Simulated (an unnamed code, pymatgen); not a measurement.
## What does Ca₂La look like in a diffractometer?

Space group P-3m1 (no. 164), a = 6.1427 Å, c = 3.6707 Å.

```
site  atom    x    y       z
  1a    La    0    0       0
  2d    Ca  2/3  1/3  0.6120
```

The structure is made up (other elements in a known structure type) and was relaxed with DFT (PBE) in that symmetry; it need not be stable.

Q: Which lines appear with neutrons of λ = 1.909 Å between 0° and 80°, and how strong are they (lines of intensity 2 or more; no thermal factor)?

```csv
2θ (°),d (Å),I,hkl
20.673,5.3197,11.2,100
36.212,3.0713,95.8,110
36.833,3.0213,100.0,011
42.060,2.6599,3.0,200
52.611,2.1538,53.8,201
56.682,2.0107,3.6,210
62.673,1.8354,3.9,002
65.133,1.7732,36.0,300
65.540,1.7634,76.9,121
66.754,1.7350,26.9,102
74.579,1.5755,18.5,112
76.859,1.5357,29.1,220
78.374,1.5106,22.0,022
```

The strongest lines are 011 at 36.83°, 110 at 36.21° and 121 at 65.54°. Calculated with pymatgen: kinematic powder neutron diffraction, constant wavelength, bound coherent scattering lengths of natural elements, Lorentz factor 1/(sin² θ cos θ), nuclear scattering alone. In this Laue class inequivalent planes fall at the same angle; a line is named by one strong member, which may differ between radiations.

Measured cost of the runs behind these results (Ca2La), all on 4 threads of Arm Neoverse V1, shared host:

| program | run | level | atoms | k-mesh | cutoff | wall time |
| --- | --- | --- | --- | --- | --- | --- |
| pymatgen | neutron powder pattern | – | – | – | – | 1.6 s |
| unnamed code | cell relaxation | PBE | 3 | 6×6×7 | 420 eV | 10 s |

[Logs are printed without paths, hosts, clocks, repeated set-up lines and the standing remarks that a program may print on its own settings, such as how far it seeks lower states.]

[A formula made up here can match a known compound.]
